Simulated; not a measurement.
# Simulated STM of 2H-VS2, 2 layers, AA, part 2 of 2

Aim: Tersoff-Hamann images and vacuum spectra of 2H-VS2, 2 layers, AA.

Plane-wave DFT, LDA, built-in PAW (the session's first sound run).

So far. Step 2 (Relaxation): The lattice constant a goes from 3.170 to 3.088 Å. Step 3 (Band densities for the images): Over the biases and setpoints the corrugation runs from 0.020 to 0.60 Å.

## (4) Varying the input

A run with a changed input: it repeats the earlier run that gave the images with kpoints.mp_grid.grid from [24, 24, 1] to [6, 6, 1]; its output block differs too.

input.yaml

```yaml
crystal:
  lattice:
    - [3.0882853894, 0.0, 0.0]
    - [-1.5441426947, 2.6745336014, 0.0]
    - [0.0, 0.0, 26.1613675977]
  atoms:
    - { symbol: S, position: [0.3333333333, 0.6666666667, 0.3249065619] }
    - { symbol: V, position: [0.0, 0.0, 0.3814910623] }
    - { symbol: S, position: [0.3333333333, 0.6666666667, 0.437137956] }
    - { symbol: S, position: [0.3333333333, 0.6666666667, 0.562862044] }
    - { symbol: V, position: [0.0, 0.0, 0.6185089382] }
    - { symbol: S, position: [0.3333333333, 0.6666666667, 0.6750934381] }
kpoints:
  mp_grid: { grid: [6, 6, 1] }
hamiltonian:
  xc: lda
scf:
  occupations: { method: fermi_dirac, width: 0.05 }
  convergence: { dr2_threshold: 1.0e-09 }
  n_extra_bands: 13
efield:
  axis: 3
  dipole_correction: true
  ramp_position: 0.97
  ramp_width: 0.06
output:
  band_densities: [{ e_range: [-2.0, 0] }, { e_range: [0, 2.0] }]
  write_potential: true
  write_density: true
  volumetric_format: npy
```

On the command line:

```
dft run input.yaml --threads 2 --pin off --max-ram 3072MiB --backend cpu --events-out ev --progress --plain --runs-dir out
```

Elapsed: 6.4 s, on 2 threads of Arm Neoverse N1, shared host; peak memory 0.43 GiB.

```tsv
quantity	this run	earlier run	difference
work function, upper face (eV)	6.244	6.274	-0.030
decay constant at -2 V (Å⁻¹)	1.471	1.469	0.0024
corrugation at -2 V, setpoint from 2.5 Å (Å)	0.6321	0.6045	0.028
decay constant at +2 V (Å⁻¹)	1.267	1.264	0.0037
corrugation at +2 V, setpoint from 2.5 Å (Å)	0.2380	0.2449	-0.0070
```

What moves beyond 0.01 in its unit (for the dipole 0.5 % and 5e-5 e·Å, for corrugations under 0.1 Å a tenth of their size): work function, upper face (-0.0299 eV) and corrugation at -2 V, setpoint from 2.5 Å (+0.0276 Å).

The change shows in the results, which are not taken further.

## (5) Varying the input: hamiltonian.dispersion = "d4"

This step: plane-wave DFT, LDA, built-in PAW; Tersoff-Hamann images, but for the change named below.

Another changed input: it repeats the earlier run that gave the images with hamiltonian.dispersion to d4; its output block differs too.

input.yaml: that of step 4 with these lines changed.

```diff
@@ -13,5 +13,6 @@
 kpoints:
-  mp_grid: { grid: [6, 6, 1] }
+  mp_grid: { grid: [24, 24, 1] }
 hamiltonian:
   xc: lda
+  dispersion: d4
 scf:
```

Run time: 53 s. Hardware: 2 threads; peak memory 0.78 GiB.

This step gave:

- energy at zero smearing: -9206.5073 eV

Tip height over the top atom over a1 and a2. Constant current at the density 6.398e-04 e/Å^3, sample bias -2 V.

Ten even steps from '0' (2.11 Å) to '9' (2.71 Å):
```
002345567777777765543200
123456677888887766543210
234566788888888766543211
345677889999988776543222
456678899999988766543223
556788999999988765543334
567889999999988765443344
677899999999987765443445
678899999999887655433455
778899999998877654434456
778899999988776554444556
778899999887765544344556
778888888877665443344566
777888887776554433344556
677777777665544333344556
666676666555443333344555
556666555544433333344455
555555544444333333344444
444444444334444444433444
333333333344444444433333
222222334445555554443322
101122344555565555443221
000123445566666655443210
001234556677777665543210
```
Columns: a1 from 0 to 0.958; rows upwards: a2 from 0 to 0.958.

Tip height over the top atom over a1 and a2. Constant current at the density 2.123e-04 e/Å^3, sample bias +2 V.

Ten even steps from '0' (2.36 Å) to '9' (2.61 Å):
```
001233456677776654332100
011234567778777654321100
122345678888887654322100
233456788898887654332111
334567889999887654332222
345678899999887654332223
456788999999887654433334
567889999999887654433344
667889999998876654433445
677899999998776554444455
678889999888766544444456
677888888877665544444556
677888888776655444444556
667777777666554444444556
666666666655544444444555
555555555554444444444455
444444444444444444444444
333333344444444444444444
332233333344444444443333
221222233344444444433322
111112233444555544433221
000012234455555554432210
000012344556666554432100
000123345666666654332100
```
Columns: a1 from 0 to 0.958; rows upwards: a2 from 0 to 0.958.

```tsv
quantity	this run	earlier run	difference
work function, upper face (eV)	6.274	6.274	-2.1e-9
decay constant at -2 V (Å⁻¹)	1.469	1.469	2.1e-8
corrugation at -2 V, setpoint from 2.5 Å (Å)	0.6045	0.6045	1.9e-9
decay constant at +2 V (Å⁻¹)	1.264	1.264	1.7e-4
corrugation at +2 V, setpoint from 2.5 Å (Å)	0.2449	0.2449	3.6e-6
```

Nothing in the table moves by 0.01 in its unit.

## (6) Outcome

```yaml
work_function: 6.27 eV
filled_states_sample_bias_minus_1p2_v_setpoint_the_mean_density_at_2p5_a: corrugation 0.57 Å, highest over S
filled_states_sample_bias_minus_1p2_v_setpoint_the_mean_density_at_4_a: corrugation 0.14 Å, highest over S
filled_states_sample_bias_minus_2_v_setpoint_the_mean_density_at_2p5_a: corrugation 0.60 Å, highest over S
filled_states_sample_bias_minus_2_v_setpoint_the_mean_density_at_4_a: corrugation 0.16 Å, highest over S
filled_states_sample_bias_minus_2p8_v_setpoint_the_mean_density_at_2p5_a: corrugation 0.48 Å, highest over S
filled_states_sample_bias_minus_2p8_v_setpoint_the_mean_density_at_4_a: corrugation 0.14 Å, highest over S
empty_states_sample_bias_plus_1p2_v_setpoint_the_mean_density_at_2p5_a: corrugation 0.34 Å, highest over S
empty_states_sample_bias_plus_1p2_v_setpoint_the_mean_density_at_4_a: corrugation 0.051 Å, highest over S
empty_states_sample_bias_plus_2_v_setpoint_the_mean_density_at_2p5_a: corrugation 0.24 Å, highest over S
empty_states_sample_bias_plus_2_v_setpoint_the_mean_density_at_4_a: corrugation 0.039 Å, highest over S
empty_states_sample_bias_plus_2p8_v_setpoint_the_mean_density_at_2p5_a: corrugation 0.094 Å, highest over S
empty_states_sample_bias_plus_2p8_v_setpoint_the_mean_density_at_4_a: corrugation 0.020 Å, highest 1.8 Å off the nearest upper atom (S)
```

The bright spots lie over S in the filled states and over S or, by bias and height, over a site between the upper atoms in the empty states, with corrugations from 0.020 to 0.60 Å. Between 3 and 5 Å the density falls as exp(−2κz) with κ from 1.15 to 1.48 Å⁻¹, so the current drops by a factor of 10 to 19 per ångström. The Tersoff-Hamann model takes an s-wave tip and leaves out forces between tip and sample. Images nearer than 3 Å are at the edge of what it can describe. The first relaxation ran with spin and lost its moment, and the later runs have none; other magnetic states were not tried.

[Logs are printed without paths, hosts, clocks, repeated set-up lines and the standing remarks that a program may print on its own settings, such as how far it seeks lower states.]

[Hosts, paths, dates, database ids (printed as entryN), source tags and the programs' standing remarks are cut or masked in the printed files.]
